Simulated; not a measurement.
Entries from a set of simulations; values are calculated unless marked as measured.

**Simulated STM of Pd(100)-p(2x2)-I, hollow site**

The cell holds 17 atoms: 16 Pd and 1 I. Cell: a = 5.501 Å, b = 5.501 Å, c = 24.898 Å, α = 90.0°, β = 90.0°, γ = 90.0°. Vacuum lies along c.

```yaml
method: plane-wave DFT, PBE, built-in PAW; Tersoff-Hamann images (and 1 further level or step)
program: unnamed code
settings_of_one_run: cutoff 420 eV, 12×12×1 k-mesh, Fermi-Dirac occupations, smearing width 0.05 eV, surface Pd(100)-p(2x2)-I, hollow site, biases (-0.3, -1, -2, 0.3, 1, 2) V, heights (3, 5) Å, PAW set soft 2
cost: 4 runs, 4.8 min in all on 4 threads of Intel Xeon 6975P-C (Granite Rapids), shared host (the runs of this entry)
notes: The program’s warnings: xc potential rough in thin density. The in-plane cell was held at the value typed in, not relaxed. Spin-orbit coupling is left out, which matters for the bands of elements this heavy.
work_function: 4.46 eV
filled_states_sample_bias_minus_0p3_v_setpoint_the_mean_density_at_3_a: corrugation 1.7 Å, highest over I
filled_states_sample_bias_minus_0p3_v_setpoint_the_mean_density_at_5_a: corrugation 0.79 Å, highest over I
filled_states_sample_bias_minus_1_v_setpoint_the_mean_density_at_3_a: corrugation 1.4 Å, highest over I
filled_states_sample_bias_minus_1_v_setpoint_the_mean_density_at_5_a: corrugation 0.78 Å, highest over I
filled_states_sample_bias_minus_2_v_setpoint_the_mean_density_at_3_a: corrugation 1.4 Å, highest over I
filled_states_sample_bias_minus_2_v_setpoint_the_mean_density_at_5_a: corrugation 0.81 Å, highest over I
empty_states_sample_bias_plus_0p3_v_setpoint_the_mean_density_at_5_a: corrugation 0.91 Å, highest over I
empty_states_sample_bias_plus_1_v_setpoint_the_mean_density_at_3_a: corrugation 2.0 Å, highest over I
empty_states_sample_bias_plus_1_v_setpoint_the_mean_density_at_5_a: corrugation 1.0 Å, highest over I
empty_states_sample_bias_plus_2_v_setpoint_the_mean_density_at_3_a: corrugation 1.6 Å, highest over I
empty_states_sample_bias_plus_2_v_setpoint_the_mean_density_at_5_a: corrugation 0.94 Å, highest over I
```

The bright spots lie over I in the filled states and over I in the empty states, with corrugations from 0.78 to 2.0 Å. Between 3 and 5 Å the density falls as exp(−2κz) with κ from 1.04 to 1.29 Å⁻¹, so the current drops by a factor of 8.1 to 13 per ångström.

[Logs are printed without paths, hosts, clocks, repeated set-up lines and the standing remarks that a program may print on its own settings, such as how far it seeks lower states.]

[Hosts, paths, dates, database ids (printed as entryN), source tags and the programs' standing remarks are cut or masked in the printed files.]
